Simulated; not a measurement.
# Glassy 76SiO2-24MgO (mol %) (94 atoms) in motion, part 3 of 3

Wanted: a short trajectory of glassy 76SiO2-24MgO (mol %) (94 atoms) with its pair distributions.

Kohn-Sham DFT, RPBE, PAW (set soft_2), plane waves.

The cell: 26 Si, 8 Mg and 60 O. The quench rate of 50 K/ps is many orders above laboratory rates. The network of bonds at the start is that of the classical potential that made the cell. Only the Γ point is sampled, in a cell whose shortest periodic width is 11 Å.

So far, density (g/cm³): step 4 (local order late in the run) 2.49.

**5. Single point at the last frame**

The last frame is solved once more, with the analyses that the dynamics left out.

File input.yaml:

```yaml
crystal:
  lattice:
    - [10.79285, 0.0, 0.0]
    - [0.0, 10.79285, 0.0]
    - [0.0, 0.0, 10.79285]
  atoms:
    - { symbol: Si, position: [0.35797, 0.3134, 0.7809] }
    - { symbol: Si, position: [0.16215, 0.44533, 0.92579] }
    - { symbol: Si, position: [0.14816, 0.11617, 0.78922] }
    - { symbol: Si, position: [0.12982, 0.97411, 0.28316] }
    [... 84 atom lines left out ...]
    - { symbol: O, position: [0.67955, 0.26798, 0.63928] }
    - { symbol: O, position: [0.93032, 0.23796, 0.17846] }
    - { symbol: O, position: [0.12568, 0.99991, 0.69534] }
    - { symbol: O, position: [0.01531, 0.19077, 0.80793] }
    - { symbol: O, position: [0.15123, 0.63585, 0.26289] }
    - { symbol: O, position: [0.56346, 0.68621, 0.70087] }
kpoints:
  mp_grid: { grid: [1, 1, 1] }
hamiltonian:
  xc: rpbe
scf:
  occupations: { method: fixed }
output:
  forces: true
  stress: true
  populations: intrinsic
  dos:
    method: { smearing: { sigma: 0.15 } }
    de: 0.1
    projected: { site_lists: { Mg: [Mg], O: [O], Si: [Si] } }
  eigenvalues: true
  write_density: true
  write_potential: true
  volumetric_format: npy
  elf: true
```

Started as:

```sh
$ dft run input.yaml --threads 4 --pin off --max-ram 8192MiB --backend cpu --events-out ev --progress --plain --runs-dir out
```

Numbers of over 12 decimals in the logs are rounded to 6 here.

The log of the run:

```text
[...]
Crystal: 94 atoms, lattice volume = 1257.212 Å³
Basis set: ecut = 420 eV, 24573 PW (Γ), exchange–correlation on 150×150×150 points (8 copies of the dense FFT grid, shifted against one another)
Bands: 366, of which v1, the nominal top of the filled ones, is band 272 counted from 1 (271 counted from 0)
Symmetry: 1 space group operations
[...]
k-points: 1
[...]
SCF iter   1: F=—  HF=-66266.630226 eV  |F-HF|=—  |Δ(HF+E_count)|=         —  Δρ=4.15e-3  dr2=2.22e-1  ethr=1.77e-3  ⟨swp⟩=5.0  Hψ=1406  notcnv=0  defer=92
[...]
SCF iter   9: F=-66266.609008 eV  HF=-66266.609008 eV  |F-HF|=6.86e-8  |Δ(HF+E_count)|=   9.71e-7  Δρ=2.34e-6  dr2=7.45e-8  ethr=1.84e-11  ⟨swp⟩=20.0  Hψ=3598  notcnv=0
SCF 1 converged in 9 iterations: F = -66266.609008 eV  dr2 = 7.45e-8
[...]
SCF converged after 9 iterations
Free energy (F): -66266.609008 eV
[...]
Internal energy: -66266.609008 eV  (E = F + TS)
E sigma→0 (E₀):  -66266.609008 eV
Fermi energy:    3.977346 eV
[...]
--- Forces (eV/Å), atoms counted from 1 ---
  atom   1  Si    -0.76700887    -0.62323117    -0.34919651
  atom   2  Si    -0.69824569    -0.79109839    -3.52598023
  atom   3  Si     0.26136173     0.20165086     1.31550028
  atom   4  Si     2.13349123     2.33442749     1.33005822
  atom   5  Si     1.68168758    -0.16416866    -2.42079745
  atom   6  Si    -1.80682336    -1.63268255    -0.58959647
  atom   7  Si    -0.02842960     0.31891063     1.65611812
  atom   8  Si     1.21686731    -2.33999936    -0.54838326
  atom   9  Si    -2.47373096    -1.25474565    -1.00884099
  atom  10  Si    -0.05927068     0.22617822     0.55904553
  atom  11  Si     0.91396227     1.06029664    -0.03942542
  atom  12  Si     3.10331614    -0.24031226    -0.04160879
  atom  13  Si    -0.93192191    -1.41029051    -3.21165254
  atom  14  Si    -2.06433497     1.49275527     1.32770751
[...]
atom  93  O     -1.05114936    -0.40639947    -0.00527736
  atom  94  O      1.28381019    -1.20797691    -0.44233594
  max |Σ_I F_I| component: 2.60e-4 eV/Å
--- Stress (GPa, compression-positive) ---
       -1.165899       1.823536      -0.439006
        1.823533       2.828695      -1.432845
       -0.439008      -1.432842       5.481303
  P = ⅓ Tr σ = 2.3814 GPa (23.814 kbar)
--- Band table (eV) ---
[...]
--- intrinsic populations: 94 sites ---
  site symbol       q [e]
     0     Si      2.2326
     1     Si      2.2381
     2     Si      2.2434
[...]
93      O      7.1283
  spilling = 0.000000 (of n_electrons = 544.000000)
```

Run time: 22 s. Hardware: 4 threads of Intel Xeon Platinum 8375C at 2.90GHz (Ice Lake), shared host; peak memory 1.6 GiB; 75 s of CPU time.

Read from the output:

| Item | Value |
| --- | --- |
| free energy | -66266.6090 eV |
| free energy per atom | -704.9639 eV/atom |
| SCF cycles | 9 |
| pressure | 2.381 GPa |
| r.m.s. force component | 1.314 eV/Å |
| longest force | 5.762 eV/Å |
| Fermi energy | 3.977 eV |
| gap (highest filled to lowest empty level) | 3.191 eV |

Neighbours are counted within 2.16 Å (O-Si), 2.52 Å (O-Mg), the cutoffs taken from the dynamics.

Length of the force by element and coordination:

| element | coordination | atoms | mean length of the force (eV/Å) | spread | least | most |
| --- | --- | --- | --- | --- | --- | --- |
| Mg | all | 8 | 1.09 | 0.265 | 0.650 | 1.57 |
| Mg | 3 | 2 | 1.05 | 0.0203 | 1.03 | 1.07 |
| Mg | 4 | 6 | 1.11 | 0.305 | 0.650 | 1.57 |
| O | all | 60 | 1.71 | 0.986 | 0.155 | 5.55 |
| O | 2 | 46 | 1.78 | 1.07 | 0.155 | 5.55 |
| O | 3 | 14 | 1.49 | 0.602 | 0.690 | 2.52 |
| Si | all | 26 | 2.78 | 1.25 | 0.606 | 5.76 |

Intrinsic-atomic-orbital charges by element and coordination:

| element | coordination | atoms | mean charge (e) | spread | least | most |
| --- | --- | --- | --- | --- | --- | --- |
| Mg | all | 8 | 1.66 | 0.0131 | 1.63 | 1.67 |
| Mg | 3 | 2 | 1.66 | 2.0e-4 | 1.66 | 1.66 |
| Mg | 4 | 6 | 1.65 | 0.0141 | 1.63 | 1.67 |
| O | all | 60 | -0.963 | 0.106 | -1.20 | -0.863 |
| O | 2 | 46 | -0.937 | 0.0902 | -1.15 | -0.863 |
| O | 3 | 14 | -1.05 | 0.110 | -1.20 | -0.908 |
| Si | all | 26 | 1.71 | 0.043 | 1.60 | 1.78 |

States in the cell by windows of 1 eV, zero at the Fermi level; the larger projections on atomic orbitals stand beside the total:

| from (eV) | to (eV) | total | O p | Si p |
| --- | --- | --- | --- | --- |
| -14 | -11 | 0.0 | 0.0 | 0.0 |
| -11 | -10 | 6.8 | 4.5 | 0.3 |
| -10 | -9 | 10.5 | 7.1 | 0.7 |
| -9 | -8 | 16.4 | 11.4 | 1.6 |
| -8 | -7 | 20.0 | 14.8 | 3.1 |
| -7 | -6 | 24.6 | 18.7 | 4.5 |
| -6 | -5 | 34.6 | 27.3 | 4.4 |
| -5 | -4 | 50.1 | 42.7 | 3.7 |
| -4 | -3 | 61.4 | 55.6 | 2.7 |
| -3 | -2 | 65.9 | 61.9 | 1.7 |
| -2 | -1 | 42.0 | 39.9 | 0.9 |
| -1 | 0 | 26.6 | 25.4 | 0.6 |
| 0 | 1 | 1.1 | 1.1 | 0.0 |
| 1 | 2 | 0.0 | 0.0 | 0.0 |
| 2 | 3 | 0.1 | 0.0 | 0.0 |
| 3 | 4 | 1.9 | 0.1 | 0.1 |
| 4 | 5 | 7.2 | 1.0 | 1.3 |

With fixed occupations the program's Fermi level is the highest filled level; weight inside the gap is the broadening of levels at its edges.

Between -26 and -14 eV lie 120 more states.

The stored curve holds about 480 of the 544 electrons; the rest, give or take the few that broadening carries across the Fermi level, lie in deeper levels below its range.

The levels nearest the highest filled one (over half full), pooled over k-points and spins:

| level less the highest filled one (eV) | occupation |
| --- | --- |
| -0.590 | 2 |
| -0.546 | 2 |
| -0.440 | 2 |
| -0.396 | 2 |
| -0.256 | 2 |
| 0 | 2 |
| 3.19 | 0 |
| 4.51 | 0 |
| 4.64 | 0 |
| 4.81 | 0 |
| 4.97 | 0 |
| 5.12 | 0 |

Valence density in the bc plane at fractional x = 0.543, with atoms of Si and Mg and O within 0.2 Å of it. It is the smooth field of the valence electrons, not physical close to the nuclei.

Values in units of 1e0 e/Å³, 13 rows by 16 columns, each cell a mean:
```
1.2 8.1 0.9 0.2 0.2 0.1 0.1 0.1 0.2 0.7 4.2 2.3 0.2 0.0 0.0 0.1
0.2 0.1 0.1 0.5 0.6 0.2 0.1 0.1 0.1 0.5 2.5 1.3 0.1 0.0 0.0 0.2
0.1 0.0 0.1 1.1 1.7 0.4 0.2 0.3 0.2 0.2 0.5 0.4 0.1 0.0 0.0 0.1
0.0 0.0 0.0 0.2 0.3 0.1 0.1 0.1 0.1 0.3 2.5 3.4 0.4 0.0 0.1 0.1
0.1 0.0 0.0 0.0 0.1 0.0 0.0 0.0 0.0 0.2 1.2 1.5 0.2 0.1 0.2 0.3
0.1 0.1 0.0 0.0 0.0 0.0 0.0 0.0 0.1 1.0 1.0 0.1 0.2 0.3 0.2 0.2
0.1 0.2 0.3 0.4 0.2 0.0 0.0 0.1 0.1 1.8 1.7 0.3 2.8 2.9 0.4 0.1
0.3 0.3 0.7 1.3 0.4 0.1 0.0 0.0 0.0 0.0 0.0 0.2 1.6 1.7 0.2 0.1
4.1 1.2 0.3 0.3 0.1 0.0 0.0 0.0 0.0 0.0 0.0 0.0 0.1 0.1 0.1 1.2
3.1 0.8 0.1 0.0 0.1 0.1 0.1 0.0 0.0 0.0 0.0 0.0 0.0 0.0 0.1 0.9
0.1 0.1 0.0 0.1 0.2 0.2 0.2 0.2 0.1 0.1 0.2 0.1 0.0 0.0 0.0 0.1
0.0 0.0 0.2 1.0 1.6 0.4 0.8 3.2 2.0 0.4 0.2 0.2 0.1 0.0 0.0 0.0
1.2 8.1 1.0 1.6 2.1 0.4 0.6 3.4 2.2 0.4 0.5 0.3 0.1 0.0 0.0 0.0
```
Columns run along b (10.8 Å), rows up along c (10.8 Å). Atoms in or near the plane, at fractional coordinates: Si at (0.35, 0.15), Si at (0.63, 0.07), Mg at (0.08, 0.99), O at (0.80, 0.46), O at (0.02, 0.31), O at (0.48, 0.07), O at (0.66, 0.93).

Electrostatic potential energy in the bc plane at fractional x = 0.543, with atoms of Si and Mg and O within 0.2 Å of it. With pseudopotentials it is smooth inside the atoms' cores, unlike the true potential.

Ten even steps from '_' (-41 eV) to '@' (11 eV), each cell a mean:
```
**..____==%%@@@@@@@@@@@@@@@@@@@@@@%%**::::**@@@@@@@@@@@@@@%%
%%**==++##%%@@@@@@@@@@@@@@@@@@@@@@%%++____--%%@@@@@@@@@@@@@@
@@%%%%%%%%@@@@@@@@@@@@@@@@@@@@@@@@%%**::::**@@@@@@@@@@@@@@@@
@@@@@@@@@@@@##++**%%%%@@@@@@@@@@%%##****##@@@@@@@@@@@@@@@@@@
@@@@@@@@@@@@**--==####%%@@@@@@@@%%##**##%%@@@@@@@@@@@@@@@@@@
@@@@@@@@@@@@%%########%%@@@@@@@@@@%%%%##**##@@@@@@@@@@@@@@@@
@@@@@@@@@@@@@@@@%%%%%%%%@@@@@@@@@@@@@@++..::**@@@@@@@@@@@@@@
@@@@@@@@@@@@@@@@@@@@@@@@@@@@@@@@@@@@@@++..::##@@@@@@@@@@@@@@
@@@@@@@@@@@@@@@@@@@@@@@@@@@@@@@@@@@@@@%%##%%@@@@@@@@%%%%%%%%
@@@@@@@@@@@@@@@@@@@@@@@@@@@@@@@@%%%%####%%@@@@@@@@%%######%%
@@@@@@@@@@@@@@@@@@@@@@@@@@@@@@%%##++::--##%%@@@@@@%%%%####%%
@@@@@@@@@@@@@@@@@@@@@@@@@@@@@@%%##--__..**%%%%**==**%%%%%%%%
@@%%######%%%%%%@@@@@@@@@@@@@@@@%%**++++##%%##..__::##@@@@@@
%%%%**==++**++##@@@@@@@@@@@@@@@@@@%%%%%%%%@@%%==::++%%@@@@@@
%%##**++++**##%%@@@@@@@@@@@@@@@@@@@@@@@@@@@@@@@@%%@@@@@@@@@@
::::**####%%@@@@@@@@@@@@@@@@@@@@@@@@@@@@@@@@@@@@@@@@@@@@@@**
____==%%@@@@@@@@@@@@@@@@@@@@@@@@@@@@@@@@@@@@@@@@@@@@@@@@%%--
----##@@@@@@@@@@@@%%%%%%@@@@@@@@@@@@@@@@@@@@@@@@@@%%%%%%%%**
%%@@@@@@@@@@@@@@%%**==++##%%@@@@@@@@@@@@@@@@@@@@@@%%%%%%%%@@
@@@@@@@@@@@@@@%%**::____--##@@@@@@%%%%%%%%@@@@@@@@@@%%%%@@@@
@@@@@@@@@@@@@@%%**______::**##%%%%**----**%%@@@@@@@@@@@@@@@@
%%%%%%%%@@@@##======..::==::__::++::____..**%%@@@@@@@@@@@@@@
##**==++##%%++::--########::__..==..____..**%%@@@@@@@@@@@@%%
**..____==%%##**##@@@@@@@@##++**##++--::++##@@@@@@@@@@@@@@%%
```
Columns run along b (10.8 Å; values clipped at the 3rd and 97th percentile), rows up along c (10.8 Å). Atoms in or near the plane, at fractional coordinates: Si at (0.35, 0.15), Si at (0.63, 0.07), Mg at (0.08, 0.99), O at (0.80, 0.46), O at (0.02, 0.31), O at (0.48, 0.07), O at (0.66, 0.93).

Mean intrinsic-atomic-orbital charges: Mg +1.66, O -0.96, Si +1.71 e.

The surroundings of O45, which has 3 bonded neighbours where the commonest count for O is 2, nearest first, numbered as they follow in the input and with coordinates relative to it.

| atom | x | y | z | distance (Å) | bonds | intrinsic-atomic-orbital charge (e) | Fx | Fy | Fz (eV/Å) |
| --- | --- | --- | --- | --- | --- | --- | --- | --- | --- |
| O45 | 0.00 | 0.00 | 0.00 | 0.00 | 3 | -0.94 | 0.09 | 0.68 | 0.03 |
| Si24 | -0.76 | -0.88 | -1.15 | 1.64 | 4 | 1.74 | 2.39 | -1.08 | -1.92 |
| Si18 | 0.61 | 1.64 | 0.27 | 1.77 | 4 | 1.68 | 0.64 | -0.07 | -0.87 |
| Mg33 | 0.57 | -1.81 | 1.19 | 2.24 | 4 | 1.66 | 1.01 | 0.89 | 0.38 |
| O52 | -0.01 | -2.44 | -0.68 | 2.54 | 3 | -0.97 | -0.15 | 2.13 | 1.09 |
| O69 | -0.25 | 2.24 | 1.45 | 2.68 | 2 | -0.94 | -0.71 | 1.39 | 0.55 |
| O37 | 2.23 | 1.47 | 0.61 | 2.73 | 3 | -1.16 | -0.93 | 0.94 | -1.17 |
| O79 | -0.34 | -0.49 | -2.68 | 2.75 | 2 | -0.89 | -0.39 | -0.04 | 1.34 |
| O49 | -2.29 | -1.22 | -1.02 | 2.79 | 2 | -0.88 | 1.71 | -0.82 | 0.16 |
| O38 | 0.34 | 2.69 | -0.97 | 2.88 | 2 | -0.89 | -0.86 | -0.67 | -1.09 |
| O60 | 0.53 | 0.60 | 3.11 | 3.21 | 3 | -1.20 | 0.73 | -0.89 | 1.18 |
| O56 | 2.47 | -1.37 | 1.53 | 3.21 | 3 | -1.17 | -1.05 | 0.52 | 0.18 |
| O93 | -0.50 | -1.96 | 2.77 | 3.43 | 3 | -1.15 | -1.05 | -0.41 | -0.01 |
| Mg34 | 2.41 | 0.70 | 2.35 | 3.43 | 4 | 1.64 | 0.29 | -0.78 | 0.47 |
| Si4 | -0.73 | 1.69 | 2.99 | 3.51 | 4 | 1.60 | 2.13 | 2.33 | 1.33 |
| O78 | -2.17 | 1.21 | 2.65 | 3.63 | 2 | -1.13 | -2.44 | -0.95 | -0.17 |

The column of bonds counts only the pairs O-Si within 2.16 Å, O-Mg within 2.52 Å; other neighbours, such as metal atoms beside each other in a compound, aren't counted, and periodic images can show an atom twice.

**6. A changed input**

A doubtful change is made on purpose, to see how the program answers.

File input.yaml:

```yaml
crystal:
  lattice:
    - [10.79285, 0.0, 0.0]
    - [0.0, 10.79285, 0.0]
    - [0.0, 0.0, 10.79285]
  atoms:
    - { symbol: SIx, position: [0.35797, 0.3134, 0.7809] }
    - { symbol: Si, position: [0.16215, 0.44533, 0.92579] }
    - { symbol: Si, position: [0.14816, 0.11617, 0.78922] }
    - { symbol: Si, position: [0.12982, 0.97411, 0.28316] }
    [... 84 atom lines left out ...]
    - { symbol: O, position: [0.67955, 0.26798, 0.63928] }
    - { symbol: O, position: [0.93032, 0.23796, 0.17846] }
    - { symbol: O, position: [0.12568, 0.99991, 0.69534] }
    - { symbol: O, position: [0.01531, 0.19077, 0.80793] }
    - { symbol: O, position: [0.15123, 0.63585, 0.26289] }
    - { symbol: O, position: [0.56346, 0.68621, 0.70087] }
kpoints:
  mp_grid: { grid: [1, 1, 1] }
hamiltonian:
  xc: rpbe
scf:
  occupations: { method: fixed }
  max_iter: 60
output:
  forces: true
```

The log of the run:

```text
Error: YAML parse error: error: line 7 column 17: `SIx` is not an element symbol (H … Og, case-exact)
 --> <input>:7:17
  |
5 |     - [0.0, 0.0, 10.79285]
6 |   atoms:
7 |     - { symbol: SIx, position: [0.35797, 0.3134, 0.7809] }
  |                 ^ `SIx` is not an element symbol (H … Og, case-exact)
8 |     - { symbol: Si, position: [0.16215, 0.44533, 0.92579] }
9 |     - { symbol: Si, position: [0.14816, 0.11617, 0.78922] }
  |
```

It took 0.03 s on 4 threads; peak memory 0.027 GiB.

The program refused the input before any cycle.

The program's message: “Error: YAML parse error: error: line 7 column 17: `SIx` is not an element symbol (H … Og, case-exact)”

The fault in the input: an unknown element (crystal.atoms[0].symbol = "SIx"). The fix is to type the element's symbol rightly.

**7. Outcome**

| Quantity | Value |
| --- | --- |
| mean temperature, second half | 829.1 K |
| temperature swing, second half | 49.75 K |
| slope of the conserved energy against time, by least squares | 0.2204 meV/atom/ps |
| free energy per atom | -704.9639 eV/atom |
| pressure | 2.381 GPa |
| r.m.s. force component | 1.314 eV/Å |
| gap (highest filled to lowest empty level) | 3.191 eV |
| wall time of the 3 DFT runs | 27 min |

**Reading.** Over the second half of 190 fs the temperature averages 829 K with swings of 50 K r.m.s. The conserved energy stays within 0.23 meV/atom, peak to peak. The count of bonds goes from 133 in the first frame to 134 in the last, by one set of cutoffs: 2 pairs passed out of them and 3 came within. The run spans 0.19 ps, too short for its means to be equilibrium values. With the cutoffs above, 75 % of Mg atoms have 4, 77 % of O atoms have 2 and all Si atoms have 4 bonded neighbours. 73 % of the oxygens bridge two formers (Si) and 27 % are non-bridging. The highest filled and lowest empty levels differ by 3.19 eV (at Γ alone); a semilocal functional tends to put such gaps too low. In a disordered cell it changes from sample to sample, and tail or defect levels can set it.

**Limits.** The network of bonds at the start is that of the classical potential that made the cell; in DFT 2 of its 133 bonded pairs passed out of the cutoffs and 3 came within them. The stress is far from hydrostatic: its diagonal is -1.2, 2.8, 5.5 GPa, compression counted positive. The pressure of 2.4 GPa is that of one thermal frame at a volume set beforehand, without the kinetic term.

[Logs are printed without paths, hosts, clocks, repeated set-up lines and the standing remarks that a program may print on its own settings, such as how far it seeks lower states.]

[Hosts, paths, dates, database ids (printed as entryN), source tags and the programs' standing remarks are cut or masked in the printed files.]
